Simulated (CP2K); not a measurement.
# NEXAFS of cyanoketene from linear-response TDDFT

Aim: the absorption lines of gas-phase cyanoketene (O K and C K edges), atom by atom, and how they depend on functional, basis and the core-level correction.

Program: CP2K 2026.2. Level of theory: linear-response TDDFT with core-valence separation, all-electron GAPW. Results are calculated unless marked as measured.

**1. The structure**

Bond lengths: N1–C2 1.159 Å, C2–C3 1.409 Å, C3–C4 1.293 Å, C4–O5 1.175 Å, C3–H6 1.079 Å. Angles: N1–C2–C3 178.5°, C2–C3–C4 118.4°, C2–C3–H6 120.3°, C4–C3–H6 121.3°, C3–C4–O5 178.9°.

**2. Relaxing the start structure**

The start structure is a rough guess, built from the bonding pattern.

Input file run.inp:

```
&GLOBAL
  PROJECT mol
  RUN_TYPE GEO_OPT
  PRINT_LEVEL LOW
  PREFERRED_DIAG_LIBRARY SCALAPACK
&END GLOBAL
&MOTION
  &GEO_OPT
    OPTIMIZER BFGS
    MAX_ITER 60
    MAX_FORCE 6.0E-4
    MAX_DR 6.0E-3
    RMS_DR 3.0E-3
  &END GEO_OPT
&END MOTION
&FORCE_EVAL
  &DFT
    BASIS_SET_FILE_NAME BASIS_MOLOPT_UZH
    POTENTIAL_FILE_NAME POTENTIAL_UZH
    CHARGE 0
    &MGRID
      CUTOFF 320
      REL_CUTOFF 40
    &END MGRID
    &SCF
      EPS_SCF 1.0E-6
      MAX_SCF 60
    &END SCF
    &XC
      &XC_FUNCTIONAL PBE
      &END XC_FUNCTIONAL
    &END XC
  &END DFT
  &SUBSYS
    &CELL
      ABC 12 12 12
      PERIODIC XYZ
    &END CELL
    &TOPOLOGY
      &CENTER_COORDINATES
      &END CENTER_COORDINATES
    &END TOPOLOGY
    &COORD
      N     2.218500   -0.726300   -0.058600
      C     1.184500   -0.208200    0.023200
      C    -0.055200    0.452000    0.133200
      C    -1.130800   -0.209600   -0.146200
      O    -2.120100   -0.792800   -0.395400
      H    -0.097000    1.484900    0.443800
    &END COORD
    &KIND N
      BASIS_SET TZV2P-MOLOPT-PBE-GTH-q5
      POTENTIAL GTH-PBE-q5
    &END KIND
    &KIND C
      BASIS_SET TZV2P-MOLOPT-PBE-GTH-q4
      POTENTIAL GTH-PBE-q4
    &END KIND
    &KIND O
      BASIS_SET TZV2P-MOLOPT-PBE-GTH-q6
      POTENTIAL GTH-PBE-q6
    &END KIND
    &KIND H
      BASIS_SET TZV2P-MOLOPT-PBE-GTH-q1
      POTENTIAL GTH-PBE-q1
    &END KIND
  &END SUBSYS
&END FORCE_EVAL
```

The run is started by

```console
$ OMP_NUM_THREADS=2 cp2k.psmp -i run.inp -o run.out
```

Numbers of over 12 decimals in the logs are rounded to 6 here.

The log of the run:

```text
 [... set-up and first SCF ...]
    16 DIIS/Diag.  0.37E-06    1.1     0.00000047       -43.5542898881 -3.76E-12
  *** SCF run converged in    16 steps ***
  Electronic density on regular grids:        -23.9999999931        0.0000000069
  Core density on regular grids:               23.9999999986       -0.0000000014
  Total charge density on r-space grids:        0.0000000056
  Total charge density g-space grids:           0.0000000056
  Overlap energy of the core charge distribution:               1.03484e-05
[...]
Total charge density on r-space grids:        0.0000000327
  Total charge density g-space grids:           0.0000000327
  Overlap energy of the core charge distribution:               8.05609e-06
  Self energy of the core charge distribution:               -107.790632
  Core Hamiltonian energy:                                     31.756574
  Hartree energy:                                              43.883218
  Exchange-correlation energy:                                -11.406186
  Total energy:                                               -43.557019
 ENERGY| Total FORCE_EVAL ( QS ) energy [hartree]            -43.557019
```

Run time: 3.1 min. Hardware: 2 threads of Arm Neoverse V1, shared host; peak memory 0.98 GiB; 5.3 min of CPU time.

The optimisation converged. Bond lengths (Å): N1–C2 1.168, C2–C3 1.414, C3–C4 1.333, C4–O5 1.166, C–H 1.090.

**3. O K edge, PBEh(45%), aug-cc-pVDZ**

One atom of each bonding pattern is excited: O5 (bonded to C).

Input file run.inp:

```
&GLOBAL
  PROJECT mol
  RUN_TYPE ENERGY
  PRINT_LEVEL LOW
  PREFERRED_DIAG_LIBRARY SCALAPACK
&END GLOBAL
&FORCE_EVAL
  &DFT
    BASIS_SET_FILE_NAME EMSL_BASIS_SETS
    POTENTIAL_FILE_NAME POTENTIAL
    AUTO_BASIS RI_XAS MEDIUM
    CHARGE 0
    &MGRID
      CUTOFF 300
      REL_CUTOFF 50
      NGRIDS 5
    &END MGRID
    &QS
      METHOD GAPW
    &END QS
    &POISSON
      PERIODIC NONE
      PSOLVER WAVELET
    &END POISSON
    &SCF
      SCF_GUESS ATOMIC
      EPS_SCF 1.0E-07
      MAX_SCF 60
    &END SCF
    &XC
      &XC_FUNCTIONAL
        &HYB_GGA_XC_PBEH
          _BETA 0.45
        &END HYB_GGA_XC_PBEH
      &END XC_FUNCTIONAL
      &HF
        FRACTION 0.45
        &MEMORY
          MAX_MEMORY 4800
        &END MEMORY
      &END HF
    &END XC
    &XAS_TDP
      &DONOR_STATES
        DEFINE_EXCITED BY_INDEX
        ATOM_LIST 5
        STATE_TYPES 1s
        N_SEARCH 5
        LOCALIZE
      &END DONOR_STATES
      TAMM_DANCOFF T
      N_EXCITED 30
      GRID O 150 200
      &KERNEL
        RI_REGION 3
        &XC_FUNCTIONAL
          &HYB_GGA_XC_PBEH
            _BETA 0.45
          &END HYB_GGA_XC_PBEH
        &END XC_FUNCTIONAL
        &EXACT_EXCHANGE
          FRACTION 0.45
        &END EXACT_EXCHANGE
      &END KERNEL
    &END XAS_TDP
    &LOCALIZE
    &END LOCALIZE
  &END DFT
  &SUBSYS
    &CELL
      ABC 13 13 13
      PERIODIC NONE
    &END CELL
    &TOPOLOGY
      &CENTER_COORDINATES
      &END CENTER_COORDINATES
    &END TOPOLOGY
    &COORD
      N     2.232225   -0.772631   -0.039368
      C     1.207837   -0.215769    0.036050
      C    -0.033482    0.455925    0.126937
      C    -1.161372   -0.197642   -0.152010
      O    -2.145959   -0.772064   -0.397560
      H    -0.099248    1.502181    0.425952
    &END COORD
    &KIND N
      BASIS_SET aug-cc-pVDZ
      POTENTIAL ALL
    &END KIND
    &KIND C
      BASIS_SET aug-cc-pVDZ
      POTENTIAL ALL
    &END KIND
    &KIND O
      BASIS_SET aug-cc-pVDZ
      POTENTIAL ALL
    &END KIND
    &KIND H
      BASIS_SET aug-cc-pVDZ
      POTENTIAL ALL
    &END KIND
  &END SUBSYS
&END FORCE_EVAL
```

The log of the run:

```text
[banner, memory and clock lines left out]
 [... set-up lines ...]
 [... banner ...]
 TOTAL NUMBERS AND MAXIMUM NUMBERS
  Total number of            - Atomic kinds:                                   4
                             - Atoms:                                          6
                             - Shell sets:                                    45
                             - Shells:                                        50
                             - Primitive Cartesian functions:                 92
                             - Cartesian basis functions:                    134
                             - Spherical basis functions:                    124
  Maximum angular momentum of the orbital basis functions:                     2
 SCF PARAMETERS         Density guess:                                    ATOMIC
                        max_scf:                                              60
                        max_scf_history:                                       0
                        max_diis:                                              4
                        eps_scf:                                        1.00E-07
                        eps_scf_history:                                0.00E+00
                        eps_diis:                                       1.00E-01
                        eps_eigval:                                     1.00E-05
                        level_shift [a.u.]:                             0.000000
                        Mixing method:                           DIRECT_P_MIXING
                        No outer SCF
 Extrapolation method: initial_guess
 Number of electrons:                                                         34
 Number of occupied orbitals:                                                 17
 Number of molecular orbitals:                                                17
 Number of orbital functions:                                                124
 Number of independent orbital functions:                                    124
 SCF WAVEFUNCTION OPTIMIZATION
  Step     Update method      Time    Convergence         Total energy    Change
     1 P_Mix/Diag. 0.40E+00    8.0     0.96154570      -245.6818281406 -2.46E+02
     2 P_Mix/Diag. 0.40E+00    2.3     0.61744719      -245.1017606397  5.80E-01
     3 P_Mix/Diag. 0.40E+00    2.3     0.29305431      -244.8439754122  2.58E-01
     4 P_Mix/Diag. 0.40E+00    2.3     0.17307014      -244.7227885619  1.21E-01
     5 P_Mix/Diag. 0.40E+00    2.4     0.09435699      -244.6624609507  6.03E-02
     6 DIIS/Diag.  0.58E-02    2.4     0.07439887      -244.6308739573  3.16E-02
     7 DIIS/Diag.  0.16E-02    2.4     0.00341633      -244.5904421159  4.04E-02
     8 DIIS/Diag.  0.16E-02    2.3     0.00174263      -244.5904482541 -6.14E-06
     9 DIIS/Diag.  0.26E-02    2.4     0.00080545      -244.5904465148  1.74E-06
    10 DIIS/Diag.  0.10E-03    2.4     0.00021099      -244.5904497140 -3.20E-06
    11 DIIS/Diag.  0.61E-04    2.3     0.00005162      -244.5904497413 -2.73E-08
    12 DIIS/Diag.  0.17E-04    2.4     0.00001245      -244.5904497450 -3.72E-09
    13 DIIS/Diag.  0.16E-04    2.3     0.00000788      -244.5904497453 -2.50E-10
    14 DIIS/Diag.  0.10E-04    2.3     0.00000435      -244.5904497453 -6.17E-11
    15 DIIS/Diag.  0.41E-05    2.3     0.00000155      -244.5904497454 -4.81E-11
    16 DIIS/Diag.  0.11E-05    2.2     0.00000061      -244.5904497454 -7.22E-12
    17 DIIS/Diag.  0.39E-06    2.3     0.00000040      -244.5904497454 -1.42E-12
    18 DIIS/Diag.  0.40E-06    2.2     0.00000024      -244.5904497454 -2.84E-14
    19 DIIS/Diag.  0.31E-06    2.2     0.00000013      -244.5904497454 -3.98E-13
    20 DIIS/Diag.  0.13E-06    2.3     0.00000006      -244.5904497454  2.84E-13
  *** SCF run converged in    20 steps ***
  Electronic density on regular grids:        -24.7349176238        9.2650823762
  Core density on regular grids:               34.0000000000       -0.0000000000
  Hard and soft densities (Lebedev):         -155.3145947573     -146.0495118682
  Total Rho_soft + Rho1_hard - Rho1_soft      -34.0000005129
  Total charge density (r-space):              -0.0000005129
  Total Rho_soft + Rho0_soft (g-space):        -0.0000005599
  Overlap energy of the core charge distribution:               3.29404e-05
  Self energy of the core charge distribution:               -209.458411
  Core Hamiltonian energy:                                    -35.927966
  Hartree energy:                                              74.234849
  Exchange-correlation energy:                                 -7.008229
  Hartree-Fock Exchange energy:                               -13.758180
  GAPW| Exc from hard and soft atomic rho1:                   -10.927395
  GAPW| local Eh = 1 center integrals:                        -41.745151
  Total energy:                                              -244.590450
  !===========================================================================!
  !                              XAS TDP                                      !
  !    Starting TDDFPT driven X-rays absorption spectroscopy calculations     !
  !===========================================================================!
  # Create and initialize the XAS_TDP environment
 LOCALIZE| The spread relative to a set of orbitals is computed
 LOCALIZE| Orbitals to be localized: Those with index between          1 and        5
 LOCALIZE| Spread defined by the Berry phase operator
 LOCALIZE| Optimal unitary transformation generated by Jacobi algorithm
  XAS_TDP| Reference calculation: Restricted Closed-Shell Kohn-Sham
  XAS_TDP| Tamm-Dancoff Approximation (TDA): On
  XAS_TDP| Transition Dipole Representation: VELOCITY
  XAS_TDP| EPS_PGF_XAS: 1.0E-05 (= EPS_PGF_ORB)
  XAS_TDP| EPS_FILTER: 1.0E-10
  XAS_TDP| Radial Grid(s) Info: Kind,  na,  nr
                                   O, 150, 200
  XAS_TDP| RI Region's Radius:  3.00 Ang
  XAS_TDP| XC Kernel Functional(s) used for the kernel:
 [... set-up lines ...]
  XAS_TDP| Exact Exchange Kernel: Yes
  EXACT_EXCHANGE| Scale: 0.450
  EXACT_EXCHANGE| Potential : Coulomb
  EXACT_EXCHANGE| EPS_SCREENING: 1.0E-08
  XAS_TDP| Overlap matrix occupation:  1.00
  # Localizing core orbitals for better identification
    Spread Functional     sum_in -w_i ln(|z_in|^2)    sum_in w_i(1-|z_in|^2)
                          sum_in w_i(1-|z_in|^2)/n
    Initial Spread (Berry) :                 0.4301896713        0.4297633407
                                             0.0859526681
    Localization by iterative Jacobi rotation
    Localization  for spin   1 converged in      2 iterations
    Spread Functional     sum_in -w_i ln(|z_in|^2)    sum_in w_i(1-|z_in|^2)
                          sum_in w_i(1-|z_in|^2)/n
    Total Spread (Berry) :                   0.4197493985        0.4193465854
                                             0.0838693171
  # Diagonalize localized MOs wrt the KS matrix in the subspace of each excited
    atom for better donor state identification.
  # Assign the relevant subset of the    5  lowest energy MOs to excited atoms
                    Associated    Associated        Distance to   MO spread (Ang^2)
  Spin  MO index    atom index     atom kind    MO center (Ang)   -w_i ln(|z_ij|^2)
     1         1             5             O          1.520E-04           1.498E-02
  # Integrating the xc kernel on the atomic grids ...
      Excited atom, natoms in RI_REGION:
                 5                    3
  # Computing the RI 3-center Coulomb integrals ...
  # Computing the RI 3-center Exchange integrals for batch    1(/   1) of 1 atoms of kind: O
  # Start of calculations for donor state of type 1s for atom   5 of kind O
    The following localized MO(s) have been associated with the donor state(s)
    based on the overlap with the components of a minimal STO basis:
                                             Spin   MO index     overlap(sum)
                                                1          1          0.99679
    The next best overlap for spin 1 is 0.00000 for MO with index    1
    Mulliken population analysis retricted to the associated MO(s) yields:
                                                  Spin  MO index     charge
                                                     1         1      0.997
    Calculations done:
    First singlet XAS excitation energy (eV):                528.308197
  !===========================================================================!
  !     End of TDDFPT driven X-rays absorption spectroscopy calculations      !
  !===========================================================================!
 ENERGY| Total FORCE_EVAL ( QS ) energy [hartree]           -244.590450
```

It took 58 s on 2 threads; peak memory 1.4 GiB; 93 s of CPU time.

124 basis functions. The leading line of an atom is its first one with 35 % of the strongest within 2.5 eV of its lowest line over the strength cut. The first lines with a strength over 0.0015, states within 0.01 eV together:

```
            atom  energy (eV)  states  strength, one atom
O5 (bonded to C)       528.31       1              0.0434
                       531.41       1              0.0280
                       533.64       1              0.0036
                       535.70       1              0.0077
                       535.88       2              0.0027
                       536.32       1              0.0068
                       538.57       1              0.0025
```

On this uncorrected scale the thresholds (GW2X ionisation energy less its shift, from the run below) lie at O5 536.4 eV; lines above them are discretised continuum.

Broadened with Gaussians of full width 0.5 eV, alike atoms added (oscillator strength per eV; rows of zeros left out):

| E (eV) | sum |
| --- | --- |
| 527.75 | 0.003 |
| 528.00 | 0.029 |
| 528.25 | 0.078 |
| 528.50 | 0.054 |
| 528.75 | 0.009 |
| 531.00 | 0.008 |
| 531.25 | 0.039 |
| 531.50 | 0.048 |
| 531.75 | 0.015 |
| 532.00 | 0.001 |
| 533.25 | 0.001 |
| 533.50 | 0.005 |
| 533.75 | 0.006 |
| 534.00 | 0.002 |
| 535.00 | 0.001 |
| 535.25 | 0.004 |
| 535.50 | 0.012 |
| 535.75 | 0.019 |
| 536.00 | 0.014 |
| 536.25 | 0.014 |
| 536.50 | 0.009 |
| 536.75 | 0.003 |
| 537.00 | 0.003 |
| 537.25 | 0.004 |
| 537.50 | 0.003 |
| 537.75 | 0.001 |
| 538.00 | 0.001 |
| 538.25 | 0.004 |
| 538.50 | 0.010 |
| 538.75 | 0.008 |
| 539.00 | 0.006 |
| 539.25 | 0.012 |
| 539.50 | 0.021 |
| 539.75 | 0.027 |
| 540.00 | 0.018 |
| 540.25 | 0.006 |
| 540.50 | 0.004 |
| 540.75 | 0.003 |
| 541.00 | 0.004 |
| 541.25 | 0.004 |
| 541.50 | 0.002 |
| 541.75 | 0.001 |
| 542.00 | 0.004 |
| 542.25 | 0.007 |

**4. GW2X correction, O K edge**

Changed: GW2X switched on. The orbitals of the earlier run with this functional and basis are copied in, so most of the SCF is skipped.

Edit run.inp of step 3 so:

```diff
@@ -25,3 +25,3 @@
     &SCF
-      SCF_GUESS ATOMIC
+      SCF_GUESS RESTART
       EPS_SCF 1.0E-07
@@ -64,2 +64,4 @@
       &END KERNEL
+      &GW2X
+      &END GW2X
     &END XAS_TDP
```

The log of the run:

```text
 [... SCF ...]
 Total energy:                                              -244.590450
 [...]
  # Start of calculations for donor state of type 1s for atom   5 of kind O
    The following localized MO(s) have been associated with the donor state(s)
    based on the overlap with the components of a minimal STO basis:
                                             Spin   MO index     overlap(sum)
                                                1          1          0.99679
    The next best overlap for spin 1 is 0.00000 for MO with index    1
    Mulliken population analysis retricted to the associated MO(s) yields:
                                                  Spin  MO index     charge
                                                     1         1      0.997
    - GW2X correction for donor MO with spin  1 and MO index    1:
                             iteration                convergence (eV)
                                     1                       16.042770
                                     2                        5.487073
                                     3                        0.200009
                                     4                        0.000207
      Final GW2X shift for this donor MO (eV):   4.799150
    Calculations done:
    First singlet XAS excitation energy (eV):                533.107346
    Ionization potentials for XPS (GW2X):                    541.222628
  !===========================================================================!
  !     End of TDDFPT driven X-rays absorption spectroscopy calculations      !
  !===========================================================================!
 ENERGY| Total FORCE_EVAL ( QS ) energy [hartree]           -243.470379
```

Wall time 15 s (2 threads); peak memory 1.3 GiB.

The closing ENERGY line (-243.470 Ha) differs from the SCF total energy (-244.590 Ha); it is printed after the GW2X step and isn't used here.

Against PBEh(45%) in aug-cc-pVDZ, the leading line moves by +4.80 eV, to 533.11 eV.

```
atom  GW2X shift (eV)  core ionisation energy (eV)  leading line (eV)  term value (eV)
  O5             4.80                       541.22             533.11             8.11
```

[end of part 1 of 2]

[Banner, clock and machine lines of the logs are left out without a mark of their own.]

[Logs are printed without paths, hosts, clocks, repeated set-up lines and the standing remarks that a program may print on its own settings, such as how far it seeks lower states.]

[Hosts, paths, dates, database ids (printed as entryN), source tags and the programs' standing remarks are cut or masked in the printed files.]
